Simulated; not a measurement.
# Metal on semiconductor: SiC/MoS2/TaC, part 2 of 5

Wanted: barrier heights, local density of states and T(E) for SiC/MoS2/TaC. The semiconductor is SiC zinc blende(111), undoped, with its far face capped by hydrogen, and the metal is TaC rock salt(111), with MoS2 3R layers between them (two layers in the relaxed core). After relaxation the nearest pair at the metal is C–S at 2.93 Å, at a slant, too long for a bond. The common net has a side of 3.097 Å, which strains the semiconductor by +0.0 %, the layer between by -2.3 % and the metal by -2.2 %, against typed lattice constants near PBE's. The first steps treat the bulk crystals alone.

PBE+D3(BJ) DFT, plane waves, PAW files (the session's first sound run).

So far: Starting point; Layer spacing of the electrode, electrode SiC zinc blende(111).

## 3. The strained electrode, electrode TaC rock salt(111)

System of this step: TaC. It takes space group R-3m (No. 166, trigonal). Conventional cell: a = 3.097 Å, b = 3.097 Å, c = 7.881 Å, α = 90.00°, β = 90.00°, γ = 120.00°. Nearest to Ta lie 6 C at 2.22 Å. Nearest to C lie 6 Ta at 2.22 Å. Farther neighbours are not listed.

The electrode is held to the junction's net and relaxed along the normal; its spacing is used for the ideal lead layers.

The input, input.yaml:

```yaml
crystal:
  lattice:
    - [3.097, 0.0, 0.0]
    - [-1.5485, 2.6820806755, 0.0]
    - [0.0, 0.0, 7.8810501371]
  atoms:
    - { symbol: Ta, position: [0.0, 0.0, 0.0] }
    - { symbol: C, position: [0.3333333333, 0.6666666667, 0.1666666667] }
    - { symbol: Ta, position: [0.6666666667, 0.3333333333, 0.3333333333] }
    - { symbol: C, position: [0.0, 0.0, 0.5] }
    - { symbol: Ta, position: [0.3333333333, 0.6666666667, 0.6666666667] }
    - { symbol: C, position: [0.6666666667, 0.3333333333, 0.8333333333] }
kpoints:
  mp_grid: { grid: [12, 12, 4] }
scf:
  occupations: { method: fermi_dirac, width: 0.1 }
  max_iter: 150
hamiltonian:
  xc: pbe
  dispersion: d3bj
relax:
  f_tol: 0.01
  max_steps: 40
  cell: { fix: [a, b, angles] }
```

Run with:

```bash
dft run input.yaml --threads 4 --pin off --max-ram 16384MiB --backend cpu --events-out ev --progress --plain --runs-dir out
```

Numbers of over 12 decimals in the logs are rounded to 6 here.

What it wrote:

```text
[...]
Crystal: 6 atoms, lattice volume = 65.463 Å³
Basis set: ecut = 420 eV, 1263 PW (Γ), exchange–correlation on 48×48×108 points (8 copies of the dense FFT grid, shifted against one another)
Bands: 32, of which v1, the nominal top of the filled ones, is band 26 counted from 1 (25 counted from 0)
Symmetry: 36 space group operations
[...]
k-points: 69 of 576
[...]
SCF iter   1: F=—  HF=-30555.863976 eV  |F-HF|=—  |Δ(HF+E_count)|=         —  Δρ=1.98e-3  dr2=1.59e-3  ethr=1.77e-3  ⟨swp⟩=5.3  Hψ=8981  notcnv=0
[...]
SCF iter   6: F=-30555.864061 eV  HF=-30555.864061 eV  |F-HF|=5.38e-10  |Δ(HF+E_count)|=   1.78e-9  Δρ=2.36e-6  dr2=2.33e-9  ethr=1.96e-10  ⟨swp⟩=2.9  Hψ=7544  notcnv=0
SCF 1 converged in 6 iterations: F = -30555.864061 eV  dr2 = 2.33e-9
[...]
relax step   1: F+E_penalty+E_count = -30555.86406061 eV  Δ(F+E_penalty+E_count) = +0.000e0 eV  max|allowed force component| = 7.507e-27 eV/Å  Δτ_max = 0.0000 Å  P = +2.171 GPa  Ω = 65.463 Å³  fix = [a, b, alpha, beta, gamma]  reactions: a +7.094, b +7.094 GPa  (6 SCF iters, dr2 threshold 1.00e-7 eV, accepted)
Crystal: 6 atoms, lattice volume = 63.856 Å³
Basis set: ecut = 420 eV, 1225 PW (Γ), exchange–correlation on 48×48×108 points (8 copies of the dense FFT grid, shifted against one another)
[...]
SCF iter   5: F=-30555.868673 eV  HF=-30555.868673 eV  |F-HF|=1.17e-8  |Δ(HF+E_count)|=   3.05e-8  Δρ=1.07e-5  dr2=3.97e-8  ethr=1.18e-9  ⟨swp⟩=4.4  Hψ=7059  notcnv=0
SCF 2 converged in 5 iterations: F = -30555.868673 eV  dr2 = 3.97e-8
[...]
relax step   2: F+E_penalty+E_count = -30555.86867265 eV  Δ(F+E_penalty+E_count) = -4.612e-3 eV  max|allowed force component| = 1.502e-26 eV/Å  Δτ_max = 0.0000 Å  P = +11.234 GPa  Ω = 63.856 Å³  energy of the carried Pulay correction = +3.140e-3 eV  fix = [a, b, alpha, beta, gamma]  reactions: a +13.012, b +13.012 GPa  (5 SCF iters, dr2 threshold 6.00e-7 eV, accepted)
Crystal: 6 atoms, lattice volume = 64.660 Å³
Basis set: ecut = 420 eV, 1251 PW (Γ), exchange–correlation on 48×48×108 points (8 copies of the dense FFT grid, shifted against one another)
[...]
SCF iter   5: F=-30555.885596 eV  HF=-30555.885596 eV  |F-HF|=1.04e-9  |Δ(HF+E_count)|=   7.20e-9  Δρ=6.31e-6  dr2=1.63e-8  ethr=1.18e-9  ⟨swp⟩=4.0  Hψ=6980  notcnv=0
SCF 3 converged in 5 iterations: F = -30555.885596 eV  dr2 = 1.63e-8
relax step   3: F+E_penalty+E_count = -30555.88559586 eV  Δ(F+E_penalty+E_count) = -1.692e-2 eV  max|allowed force component| = 1.121e-26 eV/Å  Δτ_max = 0.0000 Å  P = +6.548 GPa  Ω = 64.660 Å³  energy of the carried Pulay correction = +1.559e-3 eV  fix = [a, b, alpha, beta, gamma]  reactions: a +9.934, b +9.934 GPa  (5 SCF iters, dr2 threshold 6.00e-7 eV, accepted)
[...]
relax step   4: F+E_penalty+E_count = -30555.88565664 eV  Δ(F+E_penalty+E_count) = -6.078e-5 eV  max|allowed force component| = 8.440e-27 eV/Å  Δτ_max = 0.0000 Å  P = +6.676 GPa  Ω = 64.637 Å³  energy of the carried Pulay correction = +1.604e-3 eV  fix = [a, b, alpha, beta, gamma]  reactions: a +10.017, b +10.017 GPa  (3 SCF iters, dr2 threshold 1.25e-7 eV, accepted)
[...]
relax step   5: F+E_penalty+E_count = -30555.88409677 eV  Δ(F+E_penalty+E_count) = +1.560e-3 eV  max|allowed force component| = 2.632e-27 eV/Å  Δτ_max = 0.0000 Å  P = +6.647 GPa  Ω = 64.637 Å³  fix = [a, b, alpha, beta, gamma]  reactions: a +10.003, b +10.003 GPa  stress off target by 6.43e-2 GPa on what of the cell is left free  SCF on the basis re-selected at this cell (its energy is not comparable with the rows above)  (5 SCF iters)
[...]
relax step   6: F+E_penalty+E_count = -30555.88411170 eV  Δ(F+E_penalty+E_count) = -1.492e-5 eV  max|allowed force component| = 1.551e-27 eV/Å  Δτ_max = 0.0000 Å  P = +6.685 GPa  Ω = 64.630 Å³  energy of the carried Pulay correction = +1.358e-5 eV  fix = [a, b, alpha, beta, gamma]  reactions: a +10.028, b +10.028 GPa  (3 SCF iters, dr2 threshold 1.03e-8 eV, accepted)
[...]
SCF iter   4: F=-30555.884091 eV  HF=-30555.884091 eV  |F-HF|=7.28e-12  |Δ(HF+E_count)|=  1.46e-11  Δρ=1.64e-7  dr2=9.02e-12  ethr=1.00e-12  ⟨swp⟩=4.0  Hψ=6971  notcnv=0
SCF 7 converged in 4 iterations: F = -30555.884091 eV  dr2 = 9.02e-12
relax step   7: F+E_penalty+E_count = -30555.88409124 eV  Δ(F+E_penalty+E_count) = +2.046e-5 eV  max|allowed force component| = 6.452e-28 eV/Å  Δτ_max = 0.0000 Å  P = +6.685 GPa  Ω = 64.630 Å³  fix = [a, b, alpha, beta, gamma]  reactions: a +10.028, b +10.028 GPa  stress off target by 3.32e-4 GPa on what of the cell is left free  SCF on the basis re-selected at this cell (its energy is not comparable with the rows above)  (4 SCF iters)
[...]
SCF converged after 4 iterations
Free energy (F): -30555.884091 eV
[...]
Internal energy: -30555.826303 eV  (E = F + TS)
E sigma→0 (E₀):  -30555.855197 eV
Entropy (-TS):   -0.057788 eV (-9.631 meV/atom)
Fermi energy:    20.582089 eV
[...]
--- Stress (GPa, compression-positive) ---
       10.027752       0.000000      -0.000000
        0.000000      10.027752       0.000000
        0.000000      -0.000000      -0.000332
  P = ⅓ Tr σ = 6.6851 GPa (66.851 kbar)
--- Relaxed structure (5 steps of the walk, 5 accepted, 2 SCFs on fresh bases) ---
[...]
cell:  # Å, volume = 64.6305 Å³
    - [3.097000, 0, 0]
    - [-1.548500, 2.682081, 0]
    - [0, 0, 7.780804]
  atoms:
    - { symbol: Ta, position: [0, 0, 0] }
    - { symbol: C, position: [0.333333, 0.666667, 0.166667] }
    - { symbol: Ta, position: [0.666667, 0.333333, 0.333333] }
    - { symbol: C, position: [0, 0, 0.500000] }
    - { symbol: Ta, position: [0.333333, 0.666667, 0.666667] }
    - { symbol: C, position: [0.666667, 0.333333, 0.833333] }
```

Run time: 9.1 s. Hardware: 4 threads of Arm Neoverse V2, shared host; peak memory 0.44 GiB; 33 s of CPU time.

Step by step:

```csv
step,energy less that of the first step (eV),largest force component (eV/Å),pressure (GPa),volume (Å³)
1,0.0000,0.0000,2.17,65.46
2,-0.0046,0.0000,11.23,63.86
3,-0.0215,0.0000,6.55,64.66
4,-0.0216,0.0000,6.68,64.64
5*,-0.0200,0.0000,6.65,64.64
6,-0.0201,0.0000,6.69,64.63
7*,-0.0200,0.0000,6.69,64.63
```

Relaxation steps marked * repeat the geometry before them on a plane-wave basis chosen anew for their cell, so energy and pressure can jump there.

The run keeps the 36 symmetry operations that it works with, so distortions that break them were not tested.

```csv
"conventional cell, symmetrised",before,after,change
a (Å),3.097,3.097,-0.0 %
b (Å),3.097,3.097,-0.0 %
c (Å),7.881,7.781,-1.3 %
volume (Å³/atom),10.91,10.77,-1.3 %
```

Final coordinates:

```xyz
6
Lattice="3.0970 0.0000 0.0000 -1.5485 2.6821 0.0000 0.0000 0.0000 7.7808" Properties=species:S:1:pos:R:3 pbc="T T T"
Ta    0.0000    0.0000    0.0000
C     0.0000    1.7881    1.2968
Ta    1.5485    0.8940    2.5936
C     0.0000    0.0000    3.8904
Ta    0.0000    1.7881    5.1872
C     1.5485    0.8940    6.4840
```

Numbers from this step:

```
free energy  : -30555.8841 eV
Fermi energy : 20.58 eV
pressure     : 6.685 GPa
```

The cell shrank by 1.3 % in volume.

## 4. Relaxation

System of this step: SiC/MoS2/TaC. The cell holds 18 atoms: 6 C, 3 Si, 4 S, 2 Mo, 2 Ta and 1 H. Cell: a = 3.097 Å, b = 3.097 Å, c = 41.997 Å, α = 90.0°, β = 90.0°, γ = 120.0°. Vacuum lies along c.

The bonds at the contact set its dipole, and with it the barrier heights, so the interface is relaxed first in a short slab. The dipole correction removes the field between the unlike outer faces.

The input, input.yaml:

```yaml
crystal:
  lattice:
    - [3.097, 0.0, 0.0]
    - [-1.5485, 2.6820806755, 0.0]
    - [0.0, 0.0, 41.9973178829]
  atoms:
    - { symbol: C, position: [0.0, 0.0, 0.190488355] }
    - { symbol: Si, position: [0.33333333, 0.66666667, 0.2055420971] }
    - { symbol: C, position: [0.33333333, 0.66666667, 0.2507033234] }
    - { symbol: Si, position: [0.66666667, 0.33333333, 0.2657570655] }
    - { symbol: C, position: [0.66666667, 0.33333333, 0.3109182917] }
    - { symbol: Si, position: [0.0, 0.0, 0.3259720338] }
    - { symbol: S, position: [0.0, 0.0, 0.3950240625] }
    - { symbol: Mo, position: [0.66666667, 0.33333333, 0.4321692917] }
    - { symbol: S, position: [0.0, 0.0, 0.469314521] }
    - { symbol: S, position: [0.66666667, 0.33333333, 0.5410651347] }
    - { symbol: Mo, position: [0.33333333, 0.66666667, 0.578210364] }
    - { symbol: S, position: [0.66666667, 0.33333333, 0.6153555932] }
    - { symbol: C, position: [0.0, 0.0, 0.6844076219] }
    - { symbol: Ta, position: [0.33333333, 0.66666667, 0.7156836277] }
    - { symbol: C, position: [0.66666667, 0.33333333, 0.7469596334] }
    - { symbol: Ta, position: [0.0, 0.0, 0.7782356392] }
    - { symbol: C, position: [0.33333333, 0.66666667, 0.809511645] }
    - { symbol: H, position: [0.0, 0.0, 0.1642962062] }
kpoints:
  mp_grid: { grid: [8, 8, 1] }
scf:
  occupations: { method: fermi_dirac, width: 0.1 }
  max_iter: 150
hamiltonian:
  xc: pbe
  dispersion: d3bj
efield:
  axis: 3
  dipole_correction: true
relax:
  f_tol: 0.04
  max_steps: 60
output:
  forces: true
```

What it wrote:

```text
[...]
Crystal: 18 atoms, lattice volume = 348.847 Å³
Basis set: ecut = 420 eV, 6777 PW (Γ), exchange–correlation on 48×48×576 points (8 copies of the dense FFT grid, shifted against one another)
Bands: 76, of which v1, the nominal top of the filled ones, is band 58 counted from 1 (57 counted from 0)
Symmetry: 6 space group operations
[...]
k-points: 10 of 64 (time reversal used)
[...]
SCF iter   1: F=—  HF=-36820.535624 eV  |F-HF|=—  |Δ(HF+E_count)|=         —  Δρ=1.16e-2  dr2=3.41e1  ethr=1.77e-3  p=-0.242 e·Å  D=-1.25e-1 V/Å  ΔV_dip=5.27 eV  dr2_dipole=3.93e1  V_vac-E_F(+/−)=6.84/1.57 eV  ⟨swp⟩=8.5  Hψ=4055  notcnv=0  defer=2
efield: sawtooth ramp at fractional position 0.9369 (placed from the atoms, in the widest stretch of the axis that holds none; the zero of the levels goes with the place), width 0.1000; the density the first Hamiltonian is built on has a dipole p = -0.242 e·Å; the dipole correction subtracts the counter field D = -1.25e-1 V/Å, which shifts the + side's vacuum level by +5.27 eV against the − side's; the planar-averaged density in the ramp window peaks in size at 3.2e-4 e/Å³
[...]
SCF iter   2: F=—  HF=-36820.469730 eV  |F-HF|=—  |Δ(HF+E_count)|=   6.59e-2  Δρ=1.06e-2  dr2=2.92e1  ethr=1.77e-3  p=-0.109 e·Å  D=-5.67e-2 V/Å  ΔV_dip=2.38 eV  dr2_dipole=3.12e1  V_vac-E_F(+/−)=6.57/4.19 eV  ⟨swp⟩=3.2  Hψ=1291  notcnv=0  defer=13
[...]
SCF iter  11: F=-36820.206019 eV  HF=-36820.206054 eV  |F-HF|=3.53e-5  |Δ(HF+E_count)|=   6.12e-6  Δρ=4.10e-5  dr2=3.59e-5  ethr=3.48e-8  p=-0.181 e·Å  D=-9.40e-2 V/Å  ΔV_dip=3.95 eV  dr2_dipole=2.35e-6  V_vac-E_F(+/−)=6.72/2.77 eV  ⟨swp⟩=4.0  Hψ=2952  notcnv=0
SCF 1 converged in 11 iterations: F = -36820.206019 eV  dr2 = 3.59e-5
[...]
relax step   1: F+E_penalty+E_count = -36820.20601852 eV  Δ(F+E_penalty+E_count) = +0.000e0 eV  max|allowed force component| = 2.892e0 eV/Å  Δτ_max = 0.0000 Å  (11 SCF iters, dr2 threshold 4.00e-5 eV, accepted)
[...]
SCF iter   1: F=—  HF=-36821.485777 eV  |F-HF|=—  |Δ(HF+E_count)|=         —  Δρ=2.08e-2  dr2=5.72e1  ethr=3.10e-3  p=-0.181 e·Å  D=-9.40e-2 V/Å  ΔV_dip=3.95 eV  dr2_dipole=5.15e1  V_vac-E_F(+/−)=6.95/3.00 eV  ⟨swp⟩=4.9  Hψ=1862  notcnv=0  defer=28
efield: sawtooth ramp at fractional position 0.9369 (handed on by an earlier solve), width 0.1000; the density the first Hamiltonian is built on has a dipole p = -0.181 e·Å; the dipole correction subtracts the counter field D = -9.40e-2 V/Å, which shifts the + side's vacuum level by +3.95 eV against the − side's; the planar-averaged density in the ramp window peaks in size at 6.1e-6 e/Å³
[...]
SCF iter   2: F=—  HF=-36821.215247 eV  |F-HF|=—  |Δ(HF+E_count)|=   2.71e-1  Δρ=1.04e-2  dr2=2.66e1  ethr=3.10e-3  p=-0.271 e·Å  D=-1.41e-1 V/Å  ΔV_dip=5.91 eV  dr2_dipole=2.49e1  V_vac-E_F(+/−)=7.02/1.11 eV  ⟨swp⟩=2.6  Hψ=1376  notcnv=0  defer=29
[...]
SCF iter   9: F=-36820.998057 eV  HF=-36820.998125 eV  |F-HF|=6.84e-5  |Δ(HF+E_count)|=   1.97e-5  Δρ=3.63e-5  dr2=5.40e-5  ethr=8.70e-8  p=-0.203 e·Å  D=-1.05e-1 V/Å  ΔV_dip=4.43 eV  dr2_dipole=1.79e-5  V_vac-E_F(+/−)=6.91/2.48 eV  ⟨swp⟩=4.0  Hψ=2910  notcnv=0
SCF 2 converged in 9 iterations: F = -36820.998057 eV  dr2 = 5.40e-5
relax step   2: F+E_penalty+E_count = -36820.99805660 eV  Δ(F+E_penalty+E_count) = -7.920e-1 eV  max|allowed force component| = 5.080e-1 eV/Å  Δτ_max = 0.1943 Å  (9 SCF iters, dr2 threshold 1.00e-4 eV, accepted)
SCF iter   1: F=—  HF=-36821.485049 eV  |F-HF|=—  |Δ(HF+E_count)|=         —  Δρ=1.97e-2  dr2=1.29e1  ethr=3.10e-3  p=-0.203 e·Å  D=-1.05e-1 V/Å  ΔV_dip=4.43 eV  dr2_dipole=9.05e0  V_vac-E_F(+/−)=6.86/2.43 eV  ⟨swp⟩=5.8  Hψ=2519  notcnv=0  defer=13
[...]
SCF iter  10: F=-36821.195294 eV  HF=-36821.195305 eV  |F-HF|=1.16e-5  |Δ(HF+E_count)|=   1.86e-7  Δρ=2.73e-5  dr2=8.15e-6  ethr=1.40e-8  p=-0.216 e·Å  D=-1.12e-1 V/Å  ΔV_dip=4.71 eV  dr2_dipole=5.38e-6  V_vac-E_F(+/−)=6.93/2.22 eV  ⟨swp⟩=5.0  Hψ=2619  notcnv=0
SCF 3 converged in 10 iterations: F = -36821.195294 eV  dr2 = 8.15e-6
relax step   3: F+E_penalty+E_count = -36821.19529391 eV  Δ(F+E_penalty+E_count) = -1.972e-1 eV  max|allowed force component| = 6.919e-1 eV/Å  Δτ_max = 0.1912 Å  (10 SCF iters, dr2 threshold 1.61e-5 eV, accepted)
[...]
relax step   4: F+E_penalty+E_count = -36821.32418740 eV  Δ(F+E_penalty+E_count) = -1.289e-1 eV  max|allowed force component| = 3.735e-1 eV/Å  Δτ_max = 0.1948 Å  (8 SCF iters, dr2 threshold 2.99e-5 eV, accepted)
[...]
relax step   5: F+E_penalty+E_count = -36821.36554647 eV  Δ(F+E_penalty+E_count) = -4.136e-2 eV  max|allowed force component| = 1.818e-1 eV/Å  Δτ_max = 0.1948 Å  (8 SCF iters, dr2 threshold 4.06e-5 eV, accepted)
[...]
relax step   6: F+E_penalty+E_count = -36821.40606385 eV  Δ(F+E_penalty+E_count) = -4.052e-2 eV  max|allowed force component| = 7.889e-2 eV/Å  Δτ_max = 0.1910 Å  (10 SCF iters, dr2 threshold 7.82e-6 eV, accepted)
[...]
relax step   7: F+E_penalty+E_count = -36821.42781313 eV  Δ(F+E_penalty+E_count) = -2.175e-2 eV  max|allowed force component| = 7.791e-2 eV/Å  Δτ_max = 0.1919 Å  (11 SCF iters, accepted)
[...]
relax step   8: F+E_penalty+E_count = -36821.43158605 eV  Δ(F+E_penalty+E_count) = -3.773e-3 eV  max|allowed force component| = 6.354e-2 eV/Å  Δτ_max = 0.1439 Å  (10 SCF iters, accepted)
[...]
relax step   9: F+E_penalty+E_count = -36821.43272057 eV  Δ(F+E_penalty+E_count) = -1.135e-3 eV  max|allowed force component| = 1.691e-2 eV/Å  Δτ_max = 0.0535 Å  (7 SCF iters, dr2 threshold 2.69e-6 eV, accepted)
[...]
SCF iter   4: F=-36821.432721 eV  HF=-36821.432721 eV  |F-HF|=1.74e-9  |Δ(HF+E_count)|=   8.53e-9  Δρ=1.45e-6  dr2=1.54e-8  ethr=8.70e-11  p=-0.225 e·Å  D=-1.17e-1 V/Å  ΔV_dip=4.91 eV  dr2_dipole=4.61e-10  V_vac-E_F(+/−)=6.93/2.02 eV  ⟨swp⟩=3.9  Hψ=2924  notcnv=0
SCF 10 converged in 4 iterations: F = -36821.432721 eV  dr2 = 1.54e-8
relax step  10: F+E_penalty+E_count = -36821.43272140 eV  Δ(F+E_penalty+E_count) = -8.210e-7 eV  max|allowed force component| = 1.694e-2 eV/Å  Δτ_max = 0.0000 Å  (4 SCF iters, accepted)
SCF converged after 4 iterations
Free energy (F): -36821.432721 eV
[...]
Internal energy: -36821.226597 eV  (E = F + TS)
E sigma→0 (E₀):  -36821.329659 eV
Entropy (-TS):   -0.206124 eV (-11.451 meV/atom)
Fermi energy:    6.473369 eV
Dipole field:    D = -0.116837 V/Å  (p = -0.225245 e·Å, saw-weighted, corrected)
Work function:   Φ+ = 6.9304 eV   Φ− = 2.0236 eV
Levels:          The Fermi level and band energies are counted from a zero that moves with the ramp; work functions are not
[...]
--- Forces (eV/Å), atoms counted from 1 ---
  atom   1  C     -0.00000000    -0.00000000     0.00048063
  atom   2  Si     0.00000000     0.00000000     0.00096981
  atom   3  C      0.00000000    -0.00000000     0.00013653
  atom   4  Si     0.00000000     0.00000000    -0.00547160
  atom   5  C      0.00000000    -0.00000000     0.01432926
  atom   6  Si    -0.00000000     0.00000000    -0.01125084
  atom   7  S     -0.00000000    -0.00000000    -0.00733011
  atom   8  Mo     0.00000000    -0.00000000    -0.00237189
  atom   9  S      0.00000000    -0.00000000     0.01695452
  atom  10  S      0.00000000    -0.00000000    -0.00930301
  atom  11  Mo     0.00000000    -0.00000000     0.01222871
  atom  12  S      0.00000000    -0.00000000    -0.00909813
  atom  13  C      0.00000000     0.00000000     0.00321653
  atom  14  Ta     0.00000000     0.00000000    -0.01169768
  atom  15  C      0.00000000    -0.00000000     0.00527335
  atom  16  Ta     0.00000000    -0.00000000    -0.00083550
  atom  17  C      0.00000000    -0.00000000     0.00472505
  atom  18  H      0.00000000     0.00000000    -0.00078146
  max |Σ_I F_I| component: 1.74e-4 eV/Å
--- Relaxed structure (10 steps of the walk, 10 accepted, 0 SCFs on fresh bases) ---
  F+E_penalty+E_count = -36821.43272140 eV   max|allowed force component| = 1.694e-2 eV/Å
  atoms:
    - { symbol: C, position: [-1.804683506714643e-17, 1.439177995267413e-17, 0.206979] }
    - { symbol: Si, position: [0.333333, 0.666667, 0.221033] }
    - { symbol: C, position: [0.333333, 0.666667, 0.266038] }
    - { symbol: Si, position: [0.666667, 0.333333, 0.280430] }
    - { symbol: C, position: [0.666667, 0.333333, 0.325923] }
    - { symbol: Si, position: [-1.8046835067146437e-17, 1.4391779952674103e-17, 0.339511] }
    - { symbol: S, position: [-1.8046835067146474e-17, 1.4391779952674045e-17, 0.392463] }
    - { symbol: Mo, position: [0.666667, 0.333333, 0.431718] }
    - { symbol: S, position: [-1.8046835067146474e-17, 1.4391779952674045e-17, 0.469642] }
    - { symbol: S, position: [0.666667, 0.333333, 0.538046] }
    - { symbol: Mo, position: [0.333333, 0.666667, 0.575694] }
    - { symbol: S, position: [0.666667, 0.333333, 0.613646] }
    - { symbol: C, position: [-1.8046835067147435e-17, 1.4391779952672143e-17, 0.669059] }
    - { symbol: Ta, position: [0.333333, 0.666667, 0.695323] }
    - { symbol: C, position: [0.666667, 0.333333, 0.727430] }
    - { symbol: Ta, position: [-1.8046835067145528e-17, 1.4391779952675616e-17, 0.760161] }
    - { symbol: C, position: [0.333333, 0.666667, 0.785861] }
    - { symbol: H, position: [-1.804683506714643e-17, 1.4391779952674134e-17, 0.180659] }
```

Wall time 59 s (4 threads); peak memory 1 GiB.

This run has no spin polarisation although its electron count is odd.

Step by step:

```csv
step,energy less that of the first step (eV),largest force component (eV/Å)
1,0.0000,2.8919
2,-0.7920,0.5080
3,-0.9893,0.6919
4,-1.1182,0.3735
5,-1.1595,0.1818
6,-1.2000,0.0789
7,-1.2218,0.0779
8,-1.2256,0.0635
9,-1.2267,0.0169
10,-1.2267,0.0169
```

Forces are held to the 6 operations that the run works with; a distortion that breaks them can't arise in this run.

The atoms that moved most (Å):

```csv
atom,dx,dy,dz,length
C17,0.000,0.000,-0.993,0.993
Ta14,0.000,0.000,-0.855,0.855
C15,0.000,0.000,-0.820,0.820
Ta16,0.000,0.000,-0.759,0.759
C1,0.000,0.000,0.693,0.693
H18,0.000,0.000,0.687,0.687
Si2,0.000,0.000,0.651,0.651
C13,0.000,0.000,-0.645,0.645
```

Numbers from this step:

```
free energy               : -36821.4327 eV
Fermi energy              : 6.473 eV
work function, upper face : 6.930 eV
work function, lower face : 2.024 eV
dipole moment             : -0.2252 e·Å
dipole field              : -0.1168 V/Å
```

The largest force component on a free atom ends at 0.017 eV/Å. The work functions of the outer faces are 2.02 and 6.93 eV.

(Part 2 of 5 ends here.)

[Logs are printed without paths, hosts, clocks, repeated set-up lines and the standing remarks that a program may print on its own settings, such as how far it seeks lower states.]

[Hosts, paths, dates, database ids (printed as entryN), source tags and the programs' standing remarks are cut or masked in the printed files.]
